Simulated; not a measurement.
# Calculated records

Some values are withheld and marked by numbers in brackets.

```json
{"subject": "CdAgCl3 (model cell, started as cubic perovskite with Cd in the octahedra): from the cell to its phonons", "lattice_ang": [[5.0585, 0.0, 0.0], [0.0, 5.0585, 0.0], [0.0, 0.0, 5.0585]], "atoms": [["Ag", 0.0, 0.0, 0.0], ["Cd", 0.5, 0.5, 0.5], ["Cl", 0.5, 0.5, 0.0], ["Cl", 0.5, 0.0, 0.5], ["Cl", 0.0, 0.5, 0.5]], "method": "DFT PBEsol, scalar-relativistic, plane waves, PAW", "program": "unnamed code", "settings_of_one_run": "cutoff 420 eV, 6×6×6 k-mesh, 2×2×2 q-mesh, fixed occupations", "cost": "5 runs, 1.8 min in all on 8 threads of Arm Neoverse V2, shared host (the runs of this entry)", "notes": "The structure was built from a prototype and need not be the compound’s stable phase. The program’s warnings: vibrations at or below zero. The starting cell was built on a prototype and not taken from a measurement, so the phase need not exist. These are harmonic frequencies at zero temperature: anharmonic shifts, linewidths and thermal expansion are left out.", "results": {"space_group_after_relaxation_within_0p01_a": "Pm-3m", "volume_per_atom": "25.9 Å³", "gap_on_the_k_mesh": "1.12 eV", "highest_optical_mode_at_the_zone_centre_no_lo_to_term": "[2]", "top_of_the_zone_centre_spectrum_with_the_field": "[1]", "lowest_optical_zone_centre_mode": "-94.6 cm⁻¹", "mean_high_frequency_dielectric_constant": "4.13", "largest_born_charge_third_of_the_trace": "2.59 e", "lowest_mode_on_the_q_mesh_acoustic_modes_at_gamma_apart": "-126 cm⁻¹", "highest_frequency_on_the_path_or_at_a_solved_wavevector": "336 cm⁻¹", "imaginary_modes_on_the_2x2x2_q_mesh": "yes"}}
```

Fill in the bracketed values.

[1] top of the zone-centre spectrum with the field (CdAgCl3 (model cell, started as cubic perovskite with Cd in the octahedra)): 317 cm⁻¹. With the macroscopic field of the longitudinal modes the top of the zone-centre spectrum lies at 317 cm⁻¹, against 293 cm⁻¹ without it.
[2] highest optical mode at the zone centre (no LO-TO term) (CdAgCl3 (model cell, started as cubic perovskite with Cd in the octahedra)): 293 cm⁻¹. Without the field, the optical modes at Γ span -95 to 293 cm⁻¹ (negative means imaginary).

[Logs are printed without paths, hosts, clocks, repeated set-up lines and the standing remarks that a program may print on its own settings, such as how far it seeks lower states.]

[Hosts, paths, dates, database ids (printed as entryN), source tags and the programs' standing remarks are cut or masked in the printed files.]
